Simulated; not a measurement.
# How fast states decay through TeSO6

A new crystal, TeSO6: structure, gap and complex bands. It is built by putting S for part of the Te in the TeO3 structure of space group C2/m, with the volume rescaled by atomic radii. The parent structure comes from the Materials Project.

Main program and level: unnamed code; r2SCAN DFT, plane waves, PAW files, in the first sound run; inputs show where later runs differ.

Most raw output is cut from this account.

The structure was built from a prototype and need not be the compound's stable phase.

## 1. The starting structure

The structure is monoclinic, space group C2 (No. 5). Conventional cell: a = 4.990 Å, b = 8.638 Å, c = 4.898 Å, α = 90.00°, β = 108.83°, γ = 90.00°. Te has 6 O at 1.88 Å nearest. Nearest to S lie 6 O at 1.88 Å. O has 1 Te at 1.88 Å and 1 S at 1.88 Å nearest. O has 1 S at 1.88 Å and 1 Te at 1.88 Å nearest. O has 1 S at 1.88 Å and 1 Te at 1.88 Å nearest. It derives from TeO3. S for part of the Te in the TeO3 structure of space group C2/m. Farther neighbours and most contacts between anions are not listed.

Structure file:

```cif
data_structure
_symmetry_space_group_name_H-M 'P 1'
_symmetry_Int_Tables_number 1
_cell_length_a 4.9880
_cell_length_b 4.9880
_cell_length_c 4.8979
_cell_angle_alpha 99.293
_cell_angle_beta 99.293
_cell_angle_gamma 119.973
_cell_volume 99.91
loop_
_atom_site_label
_atom_site_type_symbol
_atom_site_fract_x
_atom_site_fract_y
_atom_site_fract_z
_atom_site_occupancy
Te1 Te 0.16645 0.83355 0.00000 1
S2 S 0.83355 0.16645 0.00000 1
O3 O 0.05030 0.42909 0.77584 1
O4 O 0.19126 0.19126 0.22564 1
O5 O 0.94970 0.57091 0.22416 1
O6 O 0.42909 0.05030 0.77584 1
O7 O 0.57091 0.94970 0.22416 1
O8 O 0.80874 0.80874 0.77436 1
```

## 2. Cell and atoms at rest

The substituted atoms don't fit the parent's cell, so cell and atoms relax together. A small smearing keeps the run stable in case the gap closes on the way.

Contents of input.yaml:

```yaml
crystal:
  lattice:
    - [2.4950085319, -4.319125918, 0.0]
    - [2.4950085319, 4.319125918, 0.0]
    - [-1.5812292017, 0.0, 4.6356355522]
  atoms:
    - { symbol: Te, position: [0.16645115, 0.83354885, 0.0] }
    - { symbol: S, position: [0.83354885, 0.16645115, 0.0] }
    - { symbol: O, position: [0.05030492, 0.42909057, 0.77584283] }
    - { symbol: O, position: [0.19125752, 0.19125752, 0.2256384] }
    - { symbol: O, position: [0.94969508, 0.57090943, 0.22415717] }
    - { symbol: O, position: [0.42909057, 0.05030492, 0.77584283] }
    - { symbol: O, position: [0.57090943, 0.94969508, 0.22415717] }
    - { symbol: O, position: [0.80874248, 0.80874248, 0.7743616] }
kpoints:
  mp_grid: { grid: [6, 6, 6] }
scf:
  occupations: { method: gaussian, width: 0.03 }
hamiltonian:
  xc: r2scan
output:
  forces: true
  stress: true
relax:
  f_tol: 0.02
  max_steps: 60
  cell: {}
```

Command:

```bash
dft run input.yaml --threads 2 --pin off --max-ram 4096MiB --backend cpu --events-out ev --progress --plain --runs-dir out
```

Run time: 3.1 min. Hardware: 2 threads of Arm Neoverse V2, shared host; peak memory 0.69 GiB.

Step by step:

```
step  energy less that of the first step (eV)  largest force component (eV/Å)  pressure (GPa)  volume (Å³)
   1                                   0.0000                          3.6903           -5.33        99.91
   2                                  -1.4869                          1.9250           -8.24        97.02
   3                                  -2.2185                          1.5454            6.44        97.76
   4                                  -2.4343                          0.3829           -3.27        97.59
   5                                  -2.4686                          0.0995           -0.67        97.15
   6                                  -2.4702                          0.0138           -0.01        97.18
   7                                  -2.4705                          0.0080            0.07        97.05
   8                                  -2.4706                          0.0323           -0.03        97.21
   9                                  -2.4707                          0.0042            0.00        97.04
 10*                                  -2.4682                          0.0041            0.02        97.04
```

Relaxation steps marked * repeat the geometry before them on a plane-wave basis chosen anew for their cell, so energy and pressure can jump there.

The run keeps the 2 symmetry operations that it works with, so distortions that break them were not tested.

```
     cell as run  before  after  change
           a (Å)   4.988  4.806  -3.7 %
           b (Å)   4.988  4.806  -3.7 %
           c (Å)   4.898  5.136  +4.9 %
           α (°)   99.29  99.45  +0.2 %
           β (°)   99.29  99.45  +0.2 %
volume (Å³/atom)   12.49  12.13  -2.9 %
```

The atoms that moved most (Å, as changes of fractional coordinates times the final cell):

```
atom      dx      dy      dz  length
  O3  -0.172  -0.101   0.100   0.223
  O7   0.172  -0.101  -0.100   0.223
  O8  -0.058   0.168   0.097   0.202
  O4   0.058   0.168  -0.097   0.202
  O5  -0.120  -0.066  -0.085   0.161
  O6   0.120  -0.066   0.085   0.161
```

Numbers from this step:

* free energy: -11302.1990 eV
* Fermi energy: 6.120 eV
* pressure: 0.01769 GPa

The largest force component on a free atom ends at 0.0041 eV/Å.

## 3. Band edges

The energy window and the wavevectors of the next steps follow from the band edges, so these are searched first, off the mesh as well.

Contents of input.yaml:

```yaml
crystal:
  lattice:
    - [2.4032201949, -4.1613108459, -0.0418996167]
    - [2.4032201949, 4.1613108459, -0.0418996167]
    - [-1.600905669, 0.0, 4.8796266623]
  atoms:
    - { symbol: Te, position: [0.1665429823, 0.8334570177, 0.0] }
    - { symbol: S, position: [0.8335296977, 0.1664703023, 0.0] }
    - { symbol: O, position: [0.0333171144, 0.3878487214, 0.7958836144] }
    - { symbol: O, position: [0.1765535499, 0.2168498538, 0.2059504887] }
    - { symbol: O, position: [0.9267880967, 0.5320328658, 0.2061488381] }
    - { symbol: O, position: [0.4679671342, 0.0732119033, 0.7938511619] }
    - { symbol: O, position: [0.6121512786, 0.9666828856, 0.2041163856] }
    - { symbol: O, position: [0.7831501462, 0.8234464501, 0.7940495113] }
kpoints:
  mp_grid: { grid: [6, 6, 6] }
  band_path: { path: [VBM, CBM], npoints: 30 }
scf:
  occupations: { method: fixed }
hamiltonian:
  xc: r2scan
output:
  eigenvalues: true
  write_potential: true
  write_density: true
  volumetric_format: npy
  elf: true
```

Run time: 63 s. Hardware: 2 threads; peak memory 0.66 GiB.

This step gave:

| Item | Value |
| --- | --- |
| Fermi energy | 4.515 eV |
| gap on the k-mesh | 3.211 eV |
| gap on path | 3.211 eV, by band count; negative where bands overlap |
| direct gap on path | 3.481 eV |
| edge places on path | 0, 1.148 1/A along the path |

Electronic bands along the path, in eV, zero at the Fermi level (highest filled level under fixed occupations); v1 is the highest filled band, c1 the lowest empty one:

```
  point     v4     v3     v2     v1    c1    c2    c3
    VBM  -1.00  -0.26  -0.14   0.00  4.59  5.81  7.21
halfway  -0.89  -0.63  -0.20  -0.17  4.24  6.12  7.18
    CBM  -0.91  -0.67  -0.32  -0.27  3.21  5.87  6.88
```

ELF in the ab plane of the conventional cell at fractional z = 0.000, with atoms of Te and S within 0.2 Å of it. It is the smooth field of the valence electrons, not physical close to the nuclei.

Ten even steps from '_' (0.01) to '@' (0.50), each cell a mean:
```
--++**==..__________::++++==
==++++--..________..::==++++
..--++==----..__::----====::
....++++**++::..==**++++--__
__::++==++**++==++++====--__
--====::--##@@%%@@++::--++==
++++++--++@@##**@@##--==++++
--++**++%%@@::..**@@******==
..--++++##@@==::##@@++++++::
__..::::==@@@@@@@@**::..::__
______..==******##++::______
______--++++--::==**==..____
______::++++==--++**==..____
____..::==++++==++++--..____
__::----====::..--++==----..
..==**++++--__....++++**++::
==++++====--____::++==++**++
%%@@++::--++==--====::--##@@
**@@##--==++++++++++--++@@##
..**@@******==--++**++%%@@::
::##@@++++++::..--++++##@@==
@@@@**::..::____..::::==@@@@
**##++::____________..==****
::==**==..__________--++++--
```
Columns run along a (4.8 Å), rows up along b (8.3 Å), edges of the conventional cell, whose origin can differ from the input's. Atoms in or near the plane, at fractional coordinates: Te at (0.00, 0.83), Te at (0.50, 0.33), S at (0.00, 0.17), S at (0.50, 0.67).

Electrostatic potential energy in the ab plane of the conventional cell at fractional z = 0.000, with atoms of Te and S within 0.2 Å of it. With pseudopotentials it is smooth inside the atoms' cores, unlike the true potential.

Ten even steps from '_' (-35 eV) to '@' (39 eV), each cell a mean:
```
--==++++**************++====
--::--++++**********++==--::
%%++::==++********++++----##
@@%%----++++++++++++==::++@@
@@##::==++++++++++++==--==@@
++----======::::--====--::==
::--======..______--====----
++++++++--____..__::==++++++
++++++++==________::++++++++
******++++--____..==++******
********++====--==++++******
********++++++==++++++******
********++====--==++++******
******++==--::--::--++++****
****++++----##%%++::==++****
++++++==::++@@@@%%----++++++
++++++==--==@@@@##::==++++++
::--====--::==++----======::
____--====----::--======..__
..__::==++++++++++++++--____
____::++++++++++++++++==____
__..==++************++++--__
--==++++**************++====
==++++++**************++++++
```
Columns run along a (4.8 Å; values clipped at the 3rd and 97th percentile), rows up along b (8.3 Å), edges of the conventional cell, whose origin can differ from the input's. Atoms in or near the plane, at fractional coordinates: Te at (0.00, 0.83), Te at (0.50, 0.33), S at (0.00, 0.17), S at (0.50, 0.67).

Valence density in the ab plane of the conventional cell at fractional z = 0.000, with atoms of Te and S within 0.2 Å of it. It is the smooth field of the valence electrons, not physical close to the nuclei.

Ten steps, logarithmic in the rise over the least value, from '_' (0 e/Å³) to '@' (15 e/Å³), each cell a mean:
```
--::::..____________..::::::
++==::..____________..::--==
%%**--::....____......::++%%
@@%%++::::::......::::--##@@
@@%%==::::::::::::::::--**@@
##++--::::----------::--==**
----::::--====--==--::::----
..::::::--==--::====--::::::
......::--==----==--::::....
____....::--======--::..____
______..::--------::..______
______..::::::::::::..______
______..::::::--::::..______
______..::--==++==::..______
__......::++%%%%**--::....__
....::::--##@@@@%%++::::::..
::::::::--**@@@@%%==::::::::
------::--==**##++--::::----
--==--::::--------::::--====
::====--::::::..::::::--==--
--==--::::..........::--==--
====--::..________....::--==
----::..____________..::----
::::::..____________..::::::
```
Columns run along a (4.8 Å), rows up along b (8.3 Å), edges of the conventional cell, whose origin can differ from the input's. Atoms in or near the plane, at fractional coordinates: Te at (0.00, 0.83), Te at (0.50, 0.33), S at (0.00, 0.17), S at (0.50, 0.67).

The searched edges give 3.21 eV, as on the mesh.

## 4. Decaying states in the gap, plane (010)

This step: r2SCAN DFT, plane waves, PAW files; complex bands by layer matching along the plane's normal.

The same crystal is laid in a cell whose first two vectors span the (010) plane (indices of the standard conventional cell, whose axes can be ordered otherwise than in the bulk input). At fixed energy and wavevector in the plane the solver finds all kz, real and complex. A few wavevectors are listed, (0, 0), (0.3438, -0.3333) and (0.5, 0) in units of the plane's reciprocal vectors; the slowest state needn't be among them.

Contents of input.yaml:

```yaml
crystal:
  lattice:
    - [5.135528729, 0.0, 0.0]
    - [-1.577942033, 4.540813856, 0.0]
    - [-0.788971016, 2.270406928, 4.161310846]
  atoms:
    - { symbol: Te, position: [0.0, 0.1665429823, 0.6669140354] }
    - { symbol: S, position: [0.0, 0.8335296977, 0.3329406046] }
    - { symbol: O, position: [0.7958836144, 0.0333171144, 0.354531607] }
    - { symbol: O, position: [0.2059504887, 0.1765535499, 0.0402963039] }
    - { symbol: O, position: [0.2061488381, 0.9267880967, 0.6052447691] }
    - { symbol: O, position: [0.7938511619, 0.4679671342, 0.6052447691] }
    - { symbol: O, position: [0.2041163856, 0.6121512786, 0.354531607] }
    - { symbol: O, position: [0.7940495113, 0.7831501462, 0.0402963039] }
kpoints:
  mp_grid: { grid: [6, 6, 6] }
scf:
  occupations: { method: fixed }
hamiltonian:
  xc: r2scan
output:
  eigenvalues: true
  transmission:
    leads: [[0, 0]]
    kpoints: [[0.0, 0.0], [0.3438, -0.3333], [0.5, 0.0]]
    e_range: [-1.0, 4.21]
    de: 0.1
```

It took 58 s on 2 threads; peak memory 0.91 GiB; 1.9 min of CPU time.

Numbers from this step:

```
level to which the leads are filled                       : 1.605 eV from the Fermi level
decay constant at the filling level, zone centre          : 0.2989 Å⁻¹
decay constant at the filling level, slowest listed point : 0.2989 Å⁻¹
```

K parallel (0, 0); values up to 1.5 1/Å, a degenerate pair printed once or twice; energies at which all values exceed this have no row. Table of Im kz of the slowest decaying states by energy, zero at the highest filled level on the SCF mesh:

```
energy (eV)  decay 1 (Å⁻¹)  decay 2 (Å⁻¹)  decay 3 (Å⁻¹)  decay 4 (Å⁻¹)
    -1.0000          0.153          0.193          0.207          0.381
    -0.8000          0.110          0.140          0.220          0.281
    -0.5000          0.149          0.166          0.256          0.384
    -0.3000         0.0869          0.191          0.368          0.414
     0.0000          0.159          0.289          0.359          0.452
     0.2000          0.289          0.335          0.442          0.634
     0.5000          0.297          0.433          0.530          0.576
     0.7000          0.301          0.477          0.563          0.581
     1.0000          0.305          0.531          0.564          0.661
     1.2000          0.305          0.560          0.569          0.735
     1.5000          0.301          0.577          0.599          0.666
     1.7000          0.296          0.582          0.622          0.636
     2.0000          0.282          0.590          0.614          0.653
     2.2000          0.269          0.594          0.605          0.673
     2.5000          0.240          0.594          0.600          0.705
     2.7000          0.212          0.588          0.604          0.731
     3.0000          0.145          0.580          0.611          0.743
     3.2000         0.0330          0.574          0.618          0.713
     3.5000          0.564          0.646          0.746          0.761
     3.7000          0.558          0.632          0.731          0.748
     4.0000          0.546          0.609          0.707          0.731
```

K parallel (0.3438, -0.3333); values up to 1.5 1/Å, a degenerate pair printed once or twice; energies at which all values exceed this have no row. The Im kz of the slowest decaying states by energy, zero at the highest filled level on the SCF mesh:

```
energy (eV)  decay 1 (Å⁻¹)  decay 2 (Å⁻¹)  decay 3 (Å⁻¹)  decay 4 (Å⁻¹)
      -1.00         0.0413         0.0886          0.151          0.409
      -0.80          0.205          0.267          0.375          0.643
      -0.60          0.270          0.413          0.419          0.683
      -0.40          0.186          0.434          0.608          0.724
      -0.20         0.0833          0.122          0.432          0.595
       0.00         0.0276          0.168          0.208          0.432
       0.20          0.278          0.342          0.551          0.583
       0.50          0.346          0.450          0.620          0.660
       0.70          0.375          0.499          0.627          0.737
       0.90          0.397          0.537          0.629          0.816
       1.10          0.415          0.565          0.631          0.812
       1.30          0.430          0.585          0.636          0.808
       1.50          0.441          0.601          0.640          0.803
       1.70          0.451          0.613          0.644          0.799
       1.90          0.458          0.623          0.647          0.760
       2.10          0.464          0.630          0.650          0.736
       2.30          0.468          0.635          0.652          0.715
       2.50          0.470          0.638          0.653          0.695
       2.70          0.470          0.639          0.653          0.676
       3.00          0.466          0.637          0.647          0.652
       3.20          0.458          0.627          0.633          0.650
       3.40          0.445          0.607          0.627          0.648
       3.60          0.422          0.588          0.620          0.644
       3.80          0.383          0.569          0.611          0.640
       4.00          0.308          0.553          0.600          0.635
       4.20          0.103          0.539          0.590          0.629
```

K parallel (0.5, 0); values up to 1.5 1/Å, a degenerate pair printed once or twice; energies at which all values exceed this have no row. The Im kz of the slowest decaying states by energy, zero at the highest filled level on the SCF mesh:

```
energy (eV)  decay 1 (Å⁻¹)  decay 2 (Å⁻¹)  decay 3 (Å⁻¹)  decay 4 (Å⁻¹)
    -1.0000          0.320          0.550          0.706          0.961
    -0.8000          0.114          0.168          0.183          0.479
    -0.5000          0.169          0.176          0.187          0.532
    -0.3000          0.119          0.139          0.447          0.623
     0.0000          0.352          0.359          0.406          0.455
     0.2000          0.324          0.420          0.463          0.535
     0.5000          0.325          0.502          0.535          0.562
     0.7000          0.330          0.541          0.549          0.623
     1.0000          0.337          0.552          0.612          0.742
     1.2000          0.339          0.560          0.652          0.719
     1.5000          0.339          0.570          0.654          0.719
     1.7000          0.337          0.576          0.635          0.780
     2.0000          0.330          0.584          0.617          0.803
     2.2000          0.323          0.588          0.608          0.771
     2.5000          0.305          0.593          0.597          0.747
     2.7000          0.289          0.591          0.596          0.737
     3.0000          0.253          0.581          0.600          0.725
     3.2000          0.217          0.575          0.602          0.718
     3.5000          0.120          0.564          0.608          0.709
     3.7000          0.556          0.620          0.669          0.702
     4.0000          0.544          0.619          0.692          0.788
```

At the listed wavevectors the last open channel is at -0.10 eV and the next at +3.30 eV on the grid. At +1.60 eV, the grid energy nearest the filling level (the middle of the gap on the SCF mesh), the slowest state at the listed wavevectors decays with κ = 0.299 Å⁻¹, its amplitude falling by e over 3.3 Å. Through 1 nm of this crystal that state's transmission falls by exp(−2 × 0.299 Å⁻¹ × 10 Å) = 0.0025.

## 5. Decay over the two-dimensional zone

The listed points could miss the slowest state, so one energy near mid-gap is solved on a mesh of 10×12.

Changes to input.yaml since step 4:

```diff
@@ -22,6 +22,2 @@
   eigenvalues: true
-  transmission:
-    leads: [[0, 0]]
-    kpoints: [[0.0, 0.0], [0.3438, -0.3333], [0.5, 0.0]]
-    e_range: [-1.0, 4.21]
-    de: 0.1
+  transmission: { leads: [[0, 0]], kmesh: [10, 12], e_range: [1.61, 1.62], de: 0.05 }
```

Wall time 100 s (2 threads); peak memory 0.92 GiB.

This step gave:

| Quantity | Value |
| --- | --- |
| least decay constant on the mesh | 0.2986 Å⁻¹ |

Slowest decay constant (1/Å; 0 where a channel is open) over k1 and k2. At 1.6100 eV from the Fermi level.

Values, 12 rows by 10 columns:
```
0.482 0.483 0.482 0.477 0.470 0.465 0.464 0.469 0.475 0.480
0.446 0.447 0.446 0.440 0.433 0.428 0.427 0.432 0.438 0.443
0.415 0.416 0.413 0.406 0.398 0.393 0.394 0.400 0.406 0.412
0.383 0.382 0.377 0.368 0.358 0.353 0.357 0.365 0.374 0.380
0.352 0.350 0.343 0.331 0.320 0.315 0.321 0.332 0.342 0.349
0.339 0.336 0.328 0.317 0.304 0.299 0.304 0.317 0.328 0.336
0.352 0.349 0.342 0.332 0.321 0.315 0.320 0.331 0.343 0.350
0.383 0.380 0.374 0.365 0.357 0.353 0.358 0.368 0.377 0.382
0.415 0.412 0.406 0.400 0.394 0.393 0.398 0.406 0.413 0.416
0.446 0.443 0.438 0.432 0.427 0.428 0.433 0.440 0.446 0.447
0.482 0.480 0.475 0.469 0.464 0.465 0.470 0.477 0.482 0.483
0.542 0.541 0.537 0.527 0.519 0.518 0.519 0.527 0.537 0.541
```
Columns: k1 (b1) from -0.5 to 0.4; rows upwards: k2 (b2) from -0.5 to 0.417.

The least value on the mesh is 0.299 Å⁻¹ at +1.61 eV. At that energy the listed points give about 0.299 Å⁻¹ by interpolation, so the mesh holds no clearly slower state.

(Continued in part 2 of 2.)

[Logs are printed without paths, hosts, clocks, repeated set-up lines and the standing remarks that a program may print on its own settings, such as how far it seeks lower states.]

[Hosts, paths, dates, database ids (printed as entryN), source tags and the programs' standing remarks are cut or masked in the printed files.]

[New means built here by substitution; the compound itself may be known and measured.]
